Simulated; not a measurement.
**SiC/MoS2/Hf: a contact from a semiconductor to a metal**

Aim: where the metal's Fermi level sits in the semiconductor's gap in SiC/MoS2/Hf, and what the stack passes. The semiconductor is SiC zinc blende(111), undoped, with its far face capped by hydrogen, and the metal is Hf hcp(0001), with MoS2 3R layers between them (two layers in the relaxed core). After relaxation the nearest pair at the metal is Hf–S at 2.60 Å, along the normal. The common net has a side of 3.097 Å, which strains the semiconductor by +0.0 %, the layer between by -2.3 % and the metal by -3.2 %, against typed lattice constants near PBE's. The first steps treat the bulk crystals alone.

Program: an electronic-structure code. Level of theory: PBE+D3(BJ) DFT, plane waves, PAW files, in the first sound run; inputs show where later runs differ. Results are calculated unless marked as measured.

Report form: the programs' logs are mostly left out.

## 1. Starting point

The structure is cubic, space group F-43m (No. 216). The conventional cell has a = 4.380 Å, b = 4.380 Å, c = 4.380 Å, α = 90.00°, β = 90.00°, γ = 90.00°. Nearest to Si lie 4 C at 1.90 Å. Nearest to C lie 4 Si at 1.90 Å. Farther neighbours are not listed.

## 2. Layer spacing of the electrode, 6 atoms, electrode SiC zinc blende(111)

The electrode is held to the junction's net and relaxed along the normal; its spacing is used for the ideal lead layers.

input.yaml reads:

```yaml
crystal:
  lattice:
    - [3.097, 0.0, 0.0]
    - [-1.5485, 2.6820806755, 0.0]
    - [0.0, 0.0, 7.5866014998]
  atoms:
    - { symbol: Si, position: [0.0, 0.0, 0.0] }
    - { symbol: C, position: [0.0, 0.0, 0.25] }
    - { symbol: Si, position: [0.3333333333, 0.6666666667, 0.3333333333] }
    - { symbol: C, position: [0.3333333333, 0.6666666667, 0.5833333333] }
    - { symbol: Si, position: [0.6666666667, 0.3333333333, 0.6666666667] }
    - { symbol: C, position: [0.6666666667, 0.3333333333, 0.9166666667] }
kpoints:
  mp_grid: { grid: [12, 12, 4] }
scf:
  occupations: { method: fermi_dirac, width: 0.1 }
  max_iter: 150
hamiltonian:
  xc: pbe
  dispersion: d3bj
relax:
  f_tol: 0.01
  max_steps: 40
  cell: { fix: [a, b, angles] }
```

Command:

```
dft run input.yaml --threads 4 --pin off --max-ram 16384MiB --backend cpu --events-out ev --progress --plain --runs-dir out
```

Wall time 10 s (4 threads of Arm Neoverse V1, shared host); peak memory 0.43 GiB; 37 s of CPU time.

The steps of the relaxation:

```
step  energy less that of the first step (eV)  largest force component (eV/Å)  pressure (GPa)  volume (Å³)
   1                                   0.0000                          0.0006           -4.55        63.02
   2                                  -0.0081                          0.0577           -3.05        62.56
   3                                  -0.0085                          0.0365           -2.80        62.49
   4                                  -0.0087                          0.0000           -2.76        62.48
  5*                                  -0.0078                          0.0000           -2.78        62.48
```

Relaxation steps marked * repeat the geometry before them on a plane-wave basis chosen anew for their cell, so energy and pressure can jump there.

The run keeps the 18 symmetry operations that it works with, so distortions that break them were not tested.

| cell as run | before | after | change |
| --- | --- | --- | --- |
| a (Å) | 3.097 | 3.097 | -0.0 % |
| b (Å) | 3.097 | 3.097 | -0.0 % |
| c (Å) | 7.587 | 7.522 | -0.9 % |
| volume (Å³/atom) | 10.50 | 10.41 | -0.9 % |

The relaxed structure:

```xyz
6
Lattice="3.0970 0.0000 0.0000 -1.5485 2.6821 0.0000 0.0000 0.0000 7.5221" Properties=species:S:1:pos:R:3 pbc="T T T"
Si    0.0000    0.0000   -0.0021
C     0.0000    0.0000    1.8826
Si    0.0000    1.7881    2.5053
C     0.0000    1.7881    4.3900
Si    1.5485    0.8940    5.0126
C     1.5485    0.8940    6.8973
```

Numbers from this step:

| Item | Value |
| --- | --- |
| free energy | -2663.2686 eV |
| Fermi energy | 10.18 eV |
| pressure | -2.779 GPa |

The relaxation ends with a largest force component of 2.4e-5 eV/Å.

## 3. The strained electrode, 2 atoms, electrode Hf hcp(0001)

System of this step: Hf. The structure is hexagonal, space group P6_3/mmc (No. 194). The conventional cell has a = 3.097 Å, b = 3.097 Å, c = 5.164 Å, α = 90.00°, β = 90.00°, γ = 120.00°. Hf has 12 Hf at 3.10 to 3.14 Å nearest.

input.yaml, the sections that differ from step 2:

```yaml
crystal:
  lattice:
    - [3.097, 0.0, 0.0]
    - [-1.5485, 2.6820806755, 0.0]
    - [0.0, 0.0, 5.1637828125]
  atoms:
    - { symbol: Hf, position: [0.0, 0.0, 0.0] }
    - { symbol: Hf, position: [0.3333333333, 0.6666666667, 0.5] }
kpoints:
  mp_grid: { grid: [12, 12, 6] }
# scf, hamiltonian, relax: as in step 2
```

The job ended after 7 s (4 threads; peak memory 0.41 GiB).

Step by step:

```
step  energy less that of the first step (eV)  largest force component (eV/Å)  pressure (GPa)  volume (Å³)
   1                                   0.0000                          0.0000            2.12        42.89
   2                                  -0.0007                          0.0000            4.81        41.97
   3                                  -0.0037                          0.0000            3.44        42.42
   4                                  -0.0037                          0.0000            3.48        42.41
  5*                                  -0.0036                          0.0000            3.48        42.41
```

Relaxation steps marked * repeat the geometry before them on a plane-wave basis chosen anew for their cell, so energy and pressure can jump there.

The run keeps the 24 symmetry operations that it works with, so distortions that break them were not tested.

```
conventional cell, symmetrised  before  after  change
                         a (Å)   3.097  3.097  -0.0 %
                         b (Å)   3.097  3.097  -0.0 %
                         c (Å)   5.164  5.106  -1.1 %
              volume (Å³/atom)   21.45  21.20  -1.1 %
```

The relaxed structure:

```cif
data_structure
_symmetry_space_group_name_H-M 'P 1'
_symmetry_Int_Tables_number 1
_cell_length_a 3.0970
_cell_length_b 3.0970
_cell_length_c 5.1057
_cell_angle_alpha 90.000
_cell_angle_beta 90.000
_cell_angle_gamma 120.000
_cell_volume 42.41
loop_
_atom_site_label
_atom_site_type_symbol
_atom_site_fract_x
_atom_site_fract_y
_atom_site_fract_z
_atom_site_occupancy
Hf1 Hf 0.00000 0.00000 0.00000 1
Hf2 Hf 0.33333 0.66667 0.50000 1
```

This step gave:

```
free energy  : -31443.6270 eV
Fermi energy : 21.07 eV
pressure     : 3.479 GPa
```

The cell shrank by 1.1 % in volume.

## 4. Relaxing the interfaces

System of this step: SiC/MoS2/Hf. The cell holds 18 atoms: 3 C, 3 Si, 4 S, 2 Mo, 5 Hf and 1 H. Its edges and angles: a = 3.097 Å, b = 3.097 Å, c = 47.071 Å, α = 90.0°, β = 90.0°, γ = 120.0°. Vacuum lies along c.

The bonds at the contact set its dipole, and with it the barrier heights, so the interface is relaxed first in a short slab. The dipole correction removes the field between the unlike outer faces.

input.yaml reads:

```yaml
crystal:
  lattice:
    - [3.097, 0.0, 0.0]
    - [-1.5485, 2.6820806755, 0.0]
    - [0.0, 0.0, 47.0708500832]
  atoms:
    - { symbol: C, position: [0.0, 0.0, 0.1699565652] }
    - { symbol: Si, position: [0.33333333, 0.66666667, 0.1833877395] }
    - { symbol: C, position: [0.33333333, 0.66666667, 0.2236812624] }
    - { symbol: Si, position: [0.66666667, 0.33333333, 0.2371124366] }
    - { symbol: C, position: [0.66666667, 0.33333333, 0.2774059595] }
    - { symbol: Si, position: [0.0, 0.0, 0.2908371338] }
    - { symbol: S, position: [0.0, 0.0, 0.3524463887] }
    - { symbol: Mo, position: [0.66666667, 0.33333333, 0.3855879189] }
    - { symbol: S, position: [0.0, 0.0, 0.4187294491] }
    - { symbol: S, position: [0.66666667, 0.33333333, 0.482746422] }
    - { symbol: Mo, position: [0.33333333, 0.66666667, 0.5158879522] }
    - { symbol: S, position: [0.66666667, 0.33333333, 0.5490294824] }
    - { symbol: Hf, position: [0.66666667, 0.33333333, 0.6106387373] }
    - { symbol: Hf, position: [0.0, 0.0, 0.6654899117] }
    - { symbol: Hf, position: [0.66666667, 0.33333333, 0.7203410861] }
    - { symbol: Hf, position: [0.0, 0.0, 0.7751922604] }
    - { symbol: Hf, position: [0.66666667, 0.33333333, 0.8300434348] }
    - { symbol: H, position: [0.0, 0.0, 0.1465875375] }
kpoints:
  mp_grid: { grid: [8, 8, 1] }
scf:
  occupations: { method: fermi_dirac, width: 0.1 }
  max_iter: 150
hamiltonian:
  xc: pbe
  dispersion: d3bj
efield:
  axis: 3
  dipole_correction: true
relax:
  f_tol: 0.04
  max_steps: 60
output:
  forces: true
```

The job ended after 2.9 min (4 threads; peak memory 1.4 GiB).

This run has no spin polarisation although its electron count is odd.

The steps of the relaxation:

```csv
step,energy less that of the first step (eV),largest force component (eV/Å)
1,0.0000,1.4319
2,-0.3289,0.6664
3,-0.5343,0.6048
4,-0.5099,1.4202
5,-0.6001,0.2839
6,-0.6214,0.3578
7,-0.6442,0.0262
8,-0.6442,0.0257
9,-0.6502,0.1184
10,-0.6530,0.1118
11,-0.6542,0.0076
12,-0.6542,0.0075
```

Relaxation step 4 was tried and not accepted.

The run keeps the 6 symmetry operations that it works with, so distortions that break them were not tested.

The atoms that moved most (Å):

```csv
atom,dx,dy,dz,length
Hf17,0.000,0.000,-0.640,0.640
C1,0.000,0.000,0.568,0.568
H18,0.000,0.000,0.563,0.563
Si2,0.000,0.000,0.526,0.526
C3,0.000,0.000,0.520,0.520
Hf15,0.000,0.000,-0.515,0.515
C5,0.000,0.000,0.506,0.506
Hf14,0.000,0.000,-0.499,0.499
```

Final coordinates:

```cif
data_structure
_symmetry_space_group_name_H-M 'P 1'
_symmetry_Int_Tables_number 1
_cell_length_a 3.0970
_cell_length_b 3.0970
_cell_length_c 47.0709
_cell_angle_alpha 90.000
_cell_angle_beta 90.000
_cell_angle_gamma 120.000
_cell_volume 390.99
loop_
_atom_site_label
_atom_site_type_symbol
_atom_site_fract_x
_atom_site_fract_y
_atom_site_fract_z
_atom_site_occupancy
C1 C 0.00000 0.00000 0.18203 1
Si2 Si 0.33333 0.66667 0.19457 1
C3 C 0.33333 0.66667 0.23472 1
Si4 Si 0.66667 0.33333 0.24758 1
C5 C 0.66667 0.33333 0.28816 1
Si6 Si 0.00000 0.00000 0.30032 1
S7 S 0.00000 0.00000 0.34757 1
Mo8 Mo 0.66667 0.33333 0.38274 1
S9 S 0.00000 0.00000 0.41656 1
S10 S 0.66667 0.33333 0.47788 1
Mo11 Mo 0.33333 0.66667 0.51148 1
S12 S 0.66667 0.33333 0.54602 1
Hf13 Hf 0.66667 0.33333 0.60128 1
Hf14 Hf 0.00000 0.00000 0.65490 1
Hf15 Hf 0.66667 0.33333 0.70940 1
Hf16 Hf 0.00000 0.00000 0.76489 1
Hf17 Hf 0.66667 0.33333 0.81645 1
H18 H 0.00000 0.00000 0.15855 1
```

This step gave:

```
free energy  : -94813.7613 eV
Fermi energy : 9.940 eV
```

The largest force component on a free atom ends at 0.0075 eV/Å. At one or more of this run's solves the program warned of density in the dipole ramp over its bound, where dipole, forces and levels can be off.

## 5. T(E) from the semiconductor into the metal, atomic planes in the barrier 3, gap between the electrodes 8.11 Å

This step: PBE DFT, plane waves, PAW files; ballistic transmission by layer matching between semi-infinite leads.

System of this step: SiC/MoS2/Hf. The cell holds 30 atoms: 7 C, 7 Si, 2 S, 1 Mo, 12 Hf and 1 H. Cell: a = 3.097 Å, b = 3.097 Å, c = 66.914 Å, α = 90.0°, β = 90.0°, γ = 120.0°. Regions: left electrode, 14 atoms (7 C and 7 Si); barrier, 3 atoms (2 S and 1 Mo); right electrode, 12 atoms (12 Hf). Vacuum lies along c.

The semiconductor is one lead and the metal the other. The lead's open channels mark its band edges against the Fermi level.

input.yaml reads:

```yaml
crystal:
  lattice:
    - [3.097, 0.0, 0.0]
    - [-1.5485, 2.6820806755, 0.0]
    - [0.0, 0.0, 66.9138383974]
  atoms:
    - { symbol: C, position: [0.66666667, 0.33333333, 0.1210511935] }
    - { symbol: Si, position: [0.0, 0.0, 0.1303561213] }
    - { symbol: C, position: [0.0, 0.0, 0.1585226095] }
    - { symbol: Si, position: [0.33333333, 0.66666667, 0.1678275373] }
    - { symbol: C, position: [0.33333333, 0.66666667, 0.1959940255] }
    - { symbol: Si, position: [0.66666667, 0.33333333, 0.2052989533] }
    - { symbol: C, position: [0.66666667, 0.33333333, 0.2334654415] }
    - { symbol: Si, position: [0.0, 0.0, 0.2427703693] }
[... 18 atom lines left out ...]
    - { symbol: Hf, position: [0.33333333, 0.66666667, 0.8190859191] }
    - { symbol: Hf, position: [0.0, 0.0, 0.8572368883] }
    - { symbol: Hf, position: [0.33333333, 0.66666667, 0.8953878575] }
    - { symbol: H, position: [0.66666667, 0.33333333, 0.1046121425] }
kpoints:
  mp_grid: { grid: [12, 12, 1] }
scf:
  occupations: { method: fermi_dirac, width: 0.1 }
  max_iter: 150
hamiltonian:
  xc: pbe
efield:
  axis: 3
  dipole_correction: true
output:
  transmission:
    kmesh: [18, 18]
    e_range: [-2.5, 2.5]
    de: 0.05
    leads: [[5, 7], [23, 25]]
  dos: { projected: true, e_range: [-6, 5], de: 0.05 }
  write_potential: true
  write_density: true
  volumetric_format: npy
  elf: true
```

Wall time 5.4 min (4 threads); peak memory 4.5 GiB.

This step gave:

- free energy: -201642.5619 eV
- Fermi energy: 13.11 eV
- level to which the leads are filled: 0 eV from the Fermi level
- transmission at the Fermi level (a spin, zone mean): 0
- channels of the lower lead: 0.02778
- channels of the upper lead: 0.5926
- potential step in the lower lead: 143.4 meV
- potential step in the upper lead: 34.5 meV

One spin. Table of transmission, zone mean by energy, zero at the Fermi level:

```
energy (eV)  transmission, zone mean
     -2.400                   0.0134
     -2.200                   2.2e-4
     -2.000                   6.3e-5
     -1.800                        0
     -1.600                        0
     -1.400                        0
     -1.200                        0
     -1.000                        0
     -0.800                        0
     -0.600                        0
     -0.400                        0
     -0.200                        0
      0.000                        0
      0.200                        0
      0.400                        0
      0.600                  0.00117
      0.800                   0.0125
      1.000                   0.0638
      1.150                   0.0752
      1.200                   0.0712
      1.400                   0.0313
      1.600                   0.0723
      1.800                    0.132
      2.000                    0.233
      2.050                    0.308
      2.200                    0.280
      2.400                    0.210
```

One spin. The open channels, zone mean by energy, zero at the Fermi level:

```
energy (eV)  lower lead  upper lead
     -2.400       0.861       0.620
     -2.200       0.620       0.664
     -2.000       0.435       0.478
     -1.800       0.287       0.515
     -1.600       0.120       0.590
     -1.400           0       0.830
     -1.200           0        1.16
     -1.000           0        1.31
     -0.800           0        1.34
     -0.600           0       0.861
     -0.400           0       0.426
     -0.200           0       0.463
      0.000      0.0278       0.593
      0.200      0.0648        1.02
      0.400       0.120        1.30
      0.600       0.139        1.35
      0.800       0.213        1.27
      1.000       0.306        1.18
      1.200       0.306        1.10
      1.400       0.343       0.821
      1.600       0.472       0.812
      1.800       0.528       0.997
      2.000       0.602        1.15
      2.200       0.639        1.11
      2.400       0.824        1.09
```

Projected DOS an atom over height of the atomic layer and energy from the Fermi level. Layers: H C Si C Si C Si C Si C Si C Si C Si S Mo S Hf Hf Hf Hf Hf Hf Hf Hf Hf Hf Hf Hf; projections on atoms miss part of the total, and the computed bands can run out at the top of the range; a column is the mean of 2 neighbouring layers, the last of those left over.

Values in states/eV, 22 rows by 15 columns, each cell a mean:
```
0.10 0.16 0.11 0.09 0.11 0.13 0.14 0.11 0.11 0.36 0.27 0.23 0.24 0.28 0.25
0.12 0.16 0.12 0.12 0.14 0.16 0.14 0.09 0.10 0.49 0.41 0.41 0.43 0.35 0.38
0.17 0.27 0.26 0.23 0.21 0.21 0.31 0.35 0.25 0.63 0.53 0.52 0.53 0.50 0.91
0.18 0.28 0.34 0.39 0.35 0.30 0.40 0.49 0.30 0.65 0.62 0.58 0.57 0.61 0.89
0.15 0.16 0.15 0.16 0.19 0.21 0.24 0.29 0.30 0.60 0.58 0.63 0.63 0.60 0.91
0.10 0.13 0.16 0.16 0.15 0.15 0.18 0.24 0.54 0.79 0.76 0.72 0.70 0.75 1.02
0.02 0.08 0.10 0.09 0.12 0.15 0.18 0.39 1.23 1.18 1.14 1.12 1.14 1.14 0.93
0.01 0.05 0.09 0.08 0.09 0.10 0.12 0.25 1.07 1.18 1.19 1.21 1.21 1.21 1.07
0.01 0.03 0.05 0.06 0.05 0.08 0.11 0.41 1.25 1.34 1.48 1.46 1.46 1.41 1.55
0.00 0.01 0.01 0.02 0.03 0.05 0.11 0.35 0.64 1.26 1.23 1.33 1.33 1.31 1.48
0.00 0.00 0.00 0.01 0.01 0.04 0.09 0.22 0.54 1.04 0.67 0.58 0.58 0.66 1.23
0.00 0.00 0.00 0.00 0.00 0.00 0.01 0.05 0.25 1.20 1.36 1.35 1.35 1.31 1.19
0.01 0.01 0.00 0.00 0.00 0.00 0.00 0.01 0.11 1.07 1.11 1.14 1.13 1.17 1.28
0.18 0.13 0.12 0.11 0.06 0.02 0.01 0.02 0.18 0.62 0.73 0.74 0.74 0.71 0.63
0.25 0.30 0.35 0.34 0.28 0.15 0.05 0.14 0.75 0.93 0.88 0.87 0.87 0.86 0.72
0.34 0.52 0.56 0.53 0.45 0.33 0.13 0.20 0.80 0.83 0.79 0.80 0.81 0.81 0.87
0.35 0.59 0.52 0.47 0.59 0.52 0.28 0.30 1.05 0.58 0.70 0.69 0.69 0.71 0.65
0.30 0.63 0.48 0.54 0.53 0.57 0.43 0.39 0.64 0.39 0.61 0.59 0.60 0.62 0.44
0.32 0.56 0.48 0.54 0.49 0.57 0.53 0.52 0.78 0.24 0.25 0.31 0.31 0.25 0.26
0.33 0.51 0.58 0.54 0.56 0.54 0.60 0.51 0.60 0.19 0.25 0.22 0.22 0.26 0.21
0.34 0.36 0.39 0.36 0.39 0.45 0.60 0.52 0.82 0.18 0.13 0.15 0.15 0.13 0.12
0.39 0.31 0.35 0.35 0.37 0.37 0.48 0.42 0.64 0.15 0.13 0.12 0.12 0.13 0.12
```
Columns: height of the atomic layer (Å) from 7.55 to 58.6 (not evenly spaced); rows upwards: energy from the Fermi level (eV) from -6 to 5.05.

ELF in the ca plane at fractional y = 1.000, with atoms of Si and C and S and Hf within 0.2 Å of it. It is the smooth field of the valence electrons, not physical close to the nuclei.

Ten even steps from '0' (0.00) to '9' (0.91), each cell a mean:
```
00000000000000000001332249953674000111002332
00000000000000000012577446788973112443113676
00000000000000001333688732367863246886324688
00000000000000014555578620124433468998435677
00000000000000013444578621146643368997335678
00000000000000000113688644678973125675224688
00000000000000000002464248877874001221112554
00000000000000000001222359940574000000001213
```
Columns run along c (16.0 Å, from fractional 0.01 to 0.25 of the cell), rows up along a (3.1 Å). Atoms in or near the plane, at fractional coordinates: Si at (0.13, 0.00), C at (0.16, 0.00), Si at (0.24, 0.00).

Electrostatic potential energy in the ca plane at fractional y = 1.000, with atoms of Si and C and S and Hf within 0.2 Å of it. With pseudopotentials it is smooth inside the atoms' cores, unlike the true potential.

Ten even steps from '0' (-35 eV) to '9' (17 eV), each cell a mean:
```
99999999999999999999983001671027999999999872
99999999999999999999997435887678999999899986
99999999999999999999998888999888899988889998
99999999999999999999999999999877789887789998
99999999999999999999999899999877899887789998
99999999999999999999998767898888899998889988
99999999999999999999985102784258999999999974
99999999999999999999972000560007999999999861
```
Columns run along c (16.0 Å, from fractional 0.00 to 0.24 of the cell; values clipped at the 3rd and 97th percentile), rows up along a (3.1 Å). Atoms in or near the plane, at fractional coordinates: Si at (0.13, 0.00), C at (0.16, 0.00).

Valence density in the ca plane at fractional y = 1.000, with atoms of Si and C and S and Hf within 0.2 Å of it. It is the smooth field of the valence electrons, not physical close to the nuclei.

Values in e/Å³, 5 rows by 16 columns, each cell a mean:
```
0.0 0.0 0.0 0.0 0.0 0.0 0.0 0.1 0.3 0.5 1.3 0.7 0.1 0.1 0.1 0.3
0.0 0.0 0.0 0.0 0.0 0.0 0.0 0.2 0.5 0.2 0.4 0.4 0.2 0.5 0.2 0.4
0.0 0.0 0.0 0.0 0.0 0.0 0.0 0.2 0.4 0.1 0.2 0.3 0.3 0.7 0.3 0.4
0.0 0.0 0.0 0.0 0.0 0.0 0.0 0.2 0.5 0.3 0.6 0.4 0.2 0.3 0.2 0.4
0.0 0.0 0.0 0.0 0.0 0.0 0.0 0.1 0.2 0.5 1.6 0.7 0.1 0.1 0.1 0.2
```
Columns run along c (16.0 Å, from fractional 0.00 to 0.24 of the cell), rows up along a (3.1 Å). Atoms in or near the plane, at fractional coordinates: Si at (0.13, 0.00), C at (0.16, 0.00).

The semiconductor's channels close between -1.50 and -0.15 eV. In the worse lead the potential repeats within 143 meV, which the program flags as too much for a lead, so a field runs through the lead, as a polar stacking gives, or the lead is short. At one or more of this run's solves the program warned of density in the dipole ramp over its bound, where dipole, forces and levels can be off.

[end of part 1 of 2]

[Logs are printed without paths, hosts, clocks, repeated set-up lines and the standing remarks that a program may print on its own settings, such as how far it seeks lower states.]

[Hosts, paths, dates, database ids (printed as entryN), source tags and the programs' standing remarks are cut or masked in the printed files.]
